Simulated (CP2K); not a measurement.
**Near-edge X-ray absorption of silicon tetrafluoride by TDDFT**

Aim: the absorption lines of gas-phase silicon tetrafluoride (Si L₂,₃ and F K edges), atom by atom, and how they depend on functional, basis and the core-level correction.

Main program and level: CP2K 2026.2; linear-response TDDFT with core-valence separation, all-electron GAPW.

Most raw output is cut from this account.

## Step 1: The structure

Bond lengths: F1–Si2 1.602 Å, Si2–F3 1.602 Å, Si2–F4 1.602 Å, Si2–F5 1.602 Å. Angles: F1–Si2–F3 109.5°, F1–Si2–F4 109.5°, F1–Si2–F5 109.5°, F3–Si2–F4 109.5°, F3–Si2–F5 109.5°, F4–Si2–F5 109.5°.

## Step 2: Relaxing the start structure

The start structure is a rough guess, built from the bonding pattern.

Input file run.inp:

```
&GLOBAL
  PROJECT mol
  RUN_TYPE GEO_OPT
  PRINT_LEVEL LOW
  PREFERRED_DIAG_LIBRARY SCALAPACK
&END GLOBAL
&MOTION
  &GEO_OPT
    OPTIMIZER BFGS
    MAX_ITER 60
    MAX_FORCE 6.0E-4
    MAX_DR 6.0E-3
    RMS_DR 3.0E-3
  &END GEO_OPT
&END MOTION
&FORCE_EVAL
  &DFT
    BASIS_SET_FILE_NAME BASIS_MOLOPT_UZH
    POTENTIAL_FILE_NAME POTENTIAL_UZH
    CHARGE 0
    &MGRID
      CUTOFF 320
      REL_CUTOFF 40
    &END MGRID
    &SCF
      EPS_SCF 1.0E-6
      MAX_SCF 60
    &END SCF
    &XC
      &XC_FUNCTIONAL PBE
      &END XC_FUNCTIONAL
    &END XC
  &END DFT
  &SUBSYS
    &CELL
      ABC 10 10 10
      PERIODIC XYZ
    &END CELL
    &TOPOLOGY
      &CENTER_COORDINATES
      &END CENTER_COORDINATES
    &END TOPOLOGY
    &COORD
      F     1.570200   -0.165400    0.269500
      Si   -0.000000   -0.000000    0.000000
      F    -0.317200    1.520400   -0.391400
      F    -0.813000   -0.391400    1.323400
      F    -0.439900   -0.963500   -1.201400
    &END COORD
    &KIND F
      BASIS_SET TZV2P-MOLOPT-PBE-GTH-q7
      POTENTIAL GTH-PBE-q7
    &END KIND
    &KIND Si
      BASIS_SET TZV2P-MOLOPT-PBE-GTH-q4
      POTENTIAL GTH-PBE-q4
    &END KIND
  &END SUBSYS
&END FORCE_EVAL
```

Started as:

```
$ OMP_NUM_THREADS=2 cp2k.psmp -i run.inp -o run.out
```

Run time: 83 s. Hardware: 2 threads of Arm Neoverse V1, shared host; peak memory 0.58 GiB.

The optimisation converged. Bond lengths (Å): F1–Si2 1.571, Si2–F3 1.569, Si2–F4 1.571, Si2–F5 1.572.

## Step 3: Si L₂,₃ edge, PBEh(45%), aug-pc-1

One atom of each bonding pattern is excited: Si2 (bonded to 4 F).

Input file run.inp:

```
&GLOBAL
  PROJECT mol
  RUN_TYPE ENERGY
  PRINT_LEVEL LOW
  PREFERRED_DIAG_LIBRARY SCALAPACK
&END GLOBAL
&FORCE_EVAL
  &DFT
    BASIS_SET_FILE_NAME EMSL_BASIS_SETS
    POTENTIAL_FILE_NAME POTENTIAL
    AUTO_BASIS RI_XAS MEDIUM
    CHARGE 0
    &MGRID
      CUTOFF 300
      REL_CUTOFF 50
      NGRIDS 5
    &END MGRID
    &QS
      METHOD GAPW
    &END QS
    &POISSON
      PERIODIC NONE
      PSOLVER WAVELET
    &END POISSON
    &SCF
      SCF_GUESS ATOMIC
      EPS_SCF 1.0E-07
      MAX_SCF 60
    &END SCF
    &RELATIVISTIC
      METHOD ZORA
      ZORA_TYPE MP
      TRANSFORMATION ATOM
    &END RELATIVISTIC
    &XC
      &XC_FUNCTIONAL
        &HYB_GGA_XC_PBEH
          _BETA 0.45
        &END HYB_GGA_XC_PBEH
      &END XC_FUNCTIONAL
      &HF
        FRACTION 0.45
        &MEMORY
          MAX_MEMORY 3000
        &END MEMORY
      &END HF
    &END XC
    &XAS_TDP
      &DONOR_STATES
        DEFINE_EXCITED BY_INDEX
        ATOM_LIST 2
        STATE_TYPES 2p
        N_SEARCH 9
        LOCALIZE
      &END DONOR_STATES
      TAMM_DANCOFF T
      N_EXCITED 16
      EXCITATIONS RCS_SINGLET
      EXCITATIONS RCS_TRIPLET
      SOC
      GRID Si 150 200
      &KERNEL
        RI_REGION 3
        &XC_FUNCTIONAL
          &HYB_GGA_XC_PBEH
            _BETA 0.45
          &END HYB_GGA_XC_PBEH
        &END XC_FUNCTIONAL
        &EXACT_EXCHANGE
          FRACTION 0.45
        &END EXACT_EXCHANGE
      &END KERNEL
    &END XAS_TDP
    &LOCALIZE
    &END LOCALIZE
  &END DFT
  &SUBSYS
    &CELL
      ABC 11 11 11
      PERIODIC NONE
    &END CELL
    &TOPOLOGY
      &CENTER_COORDINATES
      &END CENTER_COORDINATES
    &END TOPOLOGY
    &COORD
      F     1.543668   -0.169501    0.231007
      Si   -0.000713   -0.003869   -0.001915
      F    -0.309720    1.499591   -0.327640
      F    -0.793579   -0.398860    1.294954
      F    -0.439655   -0.927362   -1.196406
    &END COORD
    &KIND F
      BASIS_SET aug-pc-1
      POTENTIAL ALL
    &END KIND
    &KIND Si
      BASIS_SET aug-pc-1
      POTENTIAL ALL
    &END KIND
  &END SUBSYS
&END FORCE_EVAL
```

The job ended after 28 s (2 threads; peak memory 1.2 GiB).

119 basis functions. The leading line of an atom is its first one with 35 % of the strongest within 2.5 eV of its lowest line over the strength cut. The first lines with a strength over 0.0003, states within 0.01 eV together:

```
               atom  energy (eV)  states  strength, one atom
Si2 (bonded to 4 F)       104.59       3              0.0179
                          105.17       3              0.0317
                          106.84       2              0.0005
                          106.88       2              0.0024
                          106.89       1              0.0009
                          106.92       1              0.0008
                          107.00       1              0.0003
```

Broadened with Gaussians of full width 0.5 eV, alike atoms added (oscillator strength per eV; rows of zeros left out):

```
E (eV)    sum
104.00  0.001
104.25  0.009
104.50  0.031
104.75  0.034
105.00  0.048
105.25  0.056
105.50  0.019
105.75  0.002
106.50  0.002
106.75  0.012
107.00  0.021
107.25  0.018
107.50  0.018
107.75  0.012
108.00  0.015
108.25  0.046
108.50  0.047
108.75  0.040
109.00  0.041
109.25  0.014
109.50  0.001
110.25  0.001
110.50  0.001
110.75  0.001
111.25  0.001
111.50  0.008
111.75  0.016
112.00  0.012
112.25  0.011
```

## Step 4: GW2X correction, Si L₂,₃ edge

Changed: GW2X switched on. The orbitals of the earlier run with this functional and basis are copied in, so most of the SCF is skipped.

run.inp, as its differences from that of step 3:

```diff
@@ -25,3 +25,3 @@
     &SCF
-      SCF_GUESS ATOMIC
+      SCF_GUESS RESTART
       EPS_SCF 1.0E-07
@@ -72,2 +72,4 @@
       &END KERNEL
+      &GW2X
+      &END GW2X
     &END XAS_TDP
```

Run time: 14 s. Hardware: 2 threads; peak memory 1.2 GiB; 23 s of CPU time.

The closing ENERGY line (-688.184 Ha) differs from the SCF total energy (-689.914 Ha); it is printed after the GW2X step and isn't used here.

The lowest line over the strength cut lies at 109.28 eV, against 104.59 eV (PBEh(45%), aug-pc-1).

Core ionisation energies at this level: Si2 113.23/113.23/113.83 eV; the 2p½ level lies 0.59 eV above the 2p3/2 pair.

## Step 5: F K edge, PBEh(45%), aug-pc-1

One atom of each bonding pattern is excited: F1 (bonded to Si), counted 4 times.

run.inp, as its differences from that of step 4:

```diff
@@ -25,3 +25,3 @@
     &SCF
-      SCF_GUESS RESTART
+      SCF_GUESS ATOMIC
       EPS_SCF 1.0E-07
@@ -29,7 +29,2 @@
     &END SCF
-    &RELATIVISTIC
-      METHOD ZORA
-      ZORA_TYPE MP
-      TRANSFORMATION ATOM
-    &END RELATIVISTIC
     &XC
@@ -50,4 +45,4 @@
         DEFINE_EXCITED BY_INDEX
-        ATOM_LIST 2
-        STATE_TYPES 2p
+        ATOM_LIST 1
+        STATE_TYPES 1s
         N_SEARCH 9
@@ -56,7 +51,4 @@
       TAMM_DANCOFF T
-      N_EXCITED 16
-      EXCITATIONS RCS_SINGLET
-      EXCITATIONS RCS_TRIPLET
-      SOC
-      GRID Si 150 200
+      N_EXCITED 30
+      GRID F 150 200
       &KERNEL
@@ -72,4 +64,2 @@
       &END KERNEL
-      &GW2X
-      &END GW2X
     &END XAS_TDP
```

Elapsed: 25 s, on 2 threads; peak memory 1.2 GiB.

119 basis functions. The leading line of an atom is its first one with 35 % of the strongest within 2.5 eV of its lowest line over the strength cut. The first lines with a strength over 0.0015, states within 0.01 eV together:

```
                      atom  energy (eV)  states  strength, one atom
F1 (bonded to Si), 4 alike       682.69       1              0.0111
                                 684.72       1              0.0126
                                 684.79       1              0.0121
                                 685.18       1              0.0054
                                 686.02       1              0.0115
                                 686.44       1              0.0064
                                 686.50       1              0.0070
```

On this uncorrected scale the thresholds (GW2X ionisation energy less its shift, from the run below) lie at F1 686.2 eV; lines above them are discretised continuum.

Broadened with Gaussians of full width 0.5 eV, alike atoms added (oscillator strength per eV; rows of zeros left out):

```
E (eV)    sum
682.25  0.010
682.50  0.055
682.75  0.080
683.00  0.029
683.25  0.003
684.25  0.012
684.50  0.092
684.75  0.188
685.00  0.124
685.25  0.051
685.50  0.018
685.75  0.039
686.00  0.094
686.25  0.108
686.50  0.105
686.75  0.043
687.00  0.005
687.25  0.003
687.50  0.007
687.75  0.011
688.00  0.018
688.25  0.017
688.50  0.006
688.75  0.001
689.25  0.003
689.50  0.008
689.75  0.008
690.00  0.006
690.25  0.012
690.50  0.041
690.75  0.041
691.00  0.011
691.25  0.001
691.75  0.001
692.00  0.006
692.25  0.020
692.50  0.018
692.75  0.005
693.00  0.006
693.25  0.028
693.50  0.033
693.75  0.010
694.00  0.001
696.00  0.001
696.25  0.005
```

## Step 6: GW2X correction, F K edge

Changed: GW2X switched on. The orbitals of the earlier run with this functional and basis are copied in, so most of the SCF is skipped.

run.inp, as its differences from that of step 5:

```diff
@@ -25,3 +25,3 @@
     &SCF
-      SCF_GUESS ATOMIC
+      SCF_GUESS RESTART
       EPS_SCF 1.0E-07
@@ -64,2 +64,4 @@
       &END KERNEL
+      &GW2X
+      &END GW2X
     &END XAS_TDP
```

Wall time 12 s (2 threads); peak memory 1.2 GiB.

The closing ENERGY line (-686.845 Ha) differs from the SCF total energy (-688.575 Ha); it is printed after the GW2X step and isn't used here.

Against PBEh(45%) in aug-pc-1, the leading line moves by +6.20 eV, to 688.89 eV.

```
atom  GW2X shift (eV)  core ionisation energy (eV)  leading line (eV)  term value (eV)
  F1             6.20                       692.42             688.89             3.53
```

## Step 7: Another functional, Si L₂,₃ edge

Changed: functional from PBEh(45%) to BHandHLYP.

run.inp, as its differences from that of step 3:

```diff
@@ -36,8 +36,7 @@
       &XC_FUNCTIONAL
-        &HYB_GGA_XC_PBEH
-          _BETA 0.45
-        &END HYB_GGA_XC_PBEH
+        &HYB_GGA_XC_BHANDHLYP
+        &END HYB_GGA_XC_BHANDHLYP
       &END XC_FUNCTIONAL
       &HF
-        FRACTION 0.45
+        FRACTION 0.5
         &MEMORY
@@ -64,8 +63,7 @@
         &XC_FUNCTIONAL
-          &HYB_GGA_XC_PBEH
-            _BETA 0.45
-          &END HYB_GGA_XC_PBEH
+          &HYB_GGA_XC_BHANDHLYP
+          &END HYB_GGA_XC_BHANDHLYP
         &END XC_FUNCTIONAL
         &EXACT_EXCHANGE
-          FRACTION 0.45
+          FRACTION 0.5
         &END EXACT_EXCHANGE
```

Elapsed: 29 s, on 2 threads; peak memory 1.2 GiB; 50 s of CPU time.

The lowest line over the strength cut lies at 105.62 eV, against 104.59 eV (PBEh(45%), aug-pc-1).

## Step 8: Another functional, F K edge

Changed: functional from PBEh(45%) to BHandHLYP.

run.inp, as its differences from that of step 5:

```diff
@@ -31,8 +31,7 @@
       &XC_FUNCTIONAL
-        &HYB_GGA_XC_PBEH
-          _BETA 0.45
-        &END HYB_GGA_XC_PBEH
+        &HYB_GGA_XC_BHANDHLYP
+        &END HYB_GGA_XC_BHANDHLYP
       &END XC_FUNCTIONAL
       &HF
-        FRACTION 0.45
+        FRACTION 0.5
         &MEMORY
@@ -56,8 +55,7 @@
         &XC_FUNCTIONAL
-          &HYB_GGA_XC_PBEH
-            _BETA 0.45
-          &END HYB_GGA_XC_PBEH
+          &HYB_GGA_XC_BHANDHLYP
+          &END HYB_GGA_XC_BHANDHLYP
         &END XC_FUNCTIONAL
         &EXACT_EXCHANGE
-          FRACTION 0.45
+          FRACTION 0.5
         &END EXACT_EXCHANGE
```

Run time: 27 s. Hardware: 2 threads; peak memory 1.2 GiB.

Against PBEh(45%) in aug-pc-1, the leading line moves by +3.00 eV, to 685.69 eV.

## Step 9: Another basis, Si L₂,₃ edge

Changed: basis from aug-pc-1 to pc-1.

run.inp, as its differences from that of step 3:

```diff
@@ -93,3 +93,3 @@
     &KIND F
-      BASIS_SET aug-pc-1
+      BASIS_SET pc-1
       POTENTIAL ALL
@@ -97,3 +97,3 @@
     &KIND Si
-      BASIS_SET aug-pc-1
+      BASIS_SET pc-1
       POTENTIAL ALL
```

Elapsed: 19 s, on 2 threads; peak memory 1 GiB.

The lowest line over the strength cut lies at 104.85 eV, against 104.59 eV (PBEh(45%), aug-pc-1).

```
               atom  energy (eV)  states  strength, one atom
Si2 (bonded to 4 F)       104.85       3              0.0188
                          105.45       3              0.0418
                          107.14       2              0.0008
                          107.17       1              0.0006
```

## Step 10: GW2X on another functional, F K edge

Changed: functional from PBEh(45%) to BHandHLYP and GW2X switched on. The orbitals of the earlier run with this functional and basis are copied in, so most of the SCF is skipped.

run.inp, as its differences from that of step 5:

```diff
@@ -25,3 +25,3 @@
     &SCF
-      SCF_GUESS ATOMIC
+      SCF_GUESS RESTART
       EPS_SCF 1.0E-07
@@ -31,8 +31,7 @@
       &XC_FUNCTIONAL
-        &HYB_GGA_XC_PBEH
-          _BETA 0.45
-        &END HYB_GGA_XC_PBEH
+        &HYB_GGA_XC_BHANDHLYP
+        &END HYB_GGA_XC_BHANDHLYP
       &END XC_FUNCTIONAL
       &HF
-        FRACTION 0.45
+        FRACTION 0.5
         &MEMORY
@@ -56,10 +55,11 @@
         &XC_FUNCTIONAL
-          &HYB_GGA_XC_PBEH
-            _BETA 0.45
-          &END HYB_GGA_XC_PBEH
+          &HYB_GGA_XC_BHANDHLYP
+          &END HYB_GGA_XC_BHANDHLYP
         &END XC_FUNCTIONAL
         &EXACT_EXCHANGE
-          FRACTION 0.45
+          FRACTION 0.5
         &END EXACT_EXCHANGE
       &END KERNEL
+      &GW2X
+      &END GW2X
     &END XAS_TDP
```

Wall time 11 s (2 threads); peak memory 1.2 GiB; 18 s of CPU time.

The closing ENERGY line (-686.846 Ha) differs from the SCF total energy (-688.917 Ha); it is printed after the GW2X step and isn't used here.

Against PBEh(45%) in aug-pc-1, the leading line moves by +5.53 eV, to 688.22 eV.

```
atom  GW2X shift (eV)  core ionisation energy (eV)  leading line (eV)  term value (eV)
  F1             2.52                       692.19             688.22             3.97
```

## Step 11: The Si L₂,₃ edge level by level

```
           level  exact exchange (%)  Si2 (eV)
       PBEh(45%)                  45     105.2
       BHandHLYP                  50     106.2
PBEh(45%) + GW2X                  45     109.8
```

First maxima of the broadened partial spectra.

## Step 12: The F K edge level by level

```
           level  exact exchange (%)  F1 (eV)
       PBEh(45%)                  45   682.69
       BHandHLYP                  50   685.69
PBEh(45%) + GW2X                  45   688.89
BHandHLYP + GW2X                  50   688.22
```

Leading lines.

## Step 13: Results

```yaml
f_1s_ionisation_energy_pbeh_45_gw2x: F1 692.42 eV
si_l_edge_leading_lines_pbeh_45_gw2x: Si2 109.28 eV
f_k_edge_leading_lines_pbeh_45_gw2x: F1 688.89 eV
```

**Reading.** With GW2X the ionisation energy of F1 follows the functional less (692.42 and 692.19 eV) than the term value does (3.53 and 3.97 eV). At the F K edge the leading line of F1 moves from 682.7 eV (PBEh(45%)) to 685.7 eV (BHandHLYP); with GW2X it lies at 688.9 eV (PBEh(45%)) and 688.2 eV (BHandHLYP). Lines are vertical, at one geometry, with no vibrational structure. GW2X ionisation energies and lines can be off by 1 to 2 eV either way, and a good line position may hide errors that cancel. Rydberg lines, and the discretised continuum above threshold, depend on the basis and the box.

[Logs are printed without paths, hosts, clocks, repeated set-up lines and the standing remarks that a program may print on its own settings, such as how far it seeks lower states.]

[Hosts, paths, dates, database ids (printed as entryN), source tags and the programs' standing remarks are cut or masked in the printed files.]
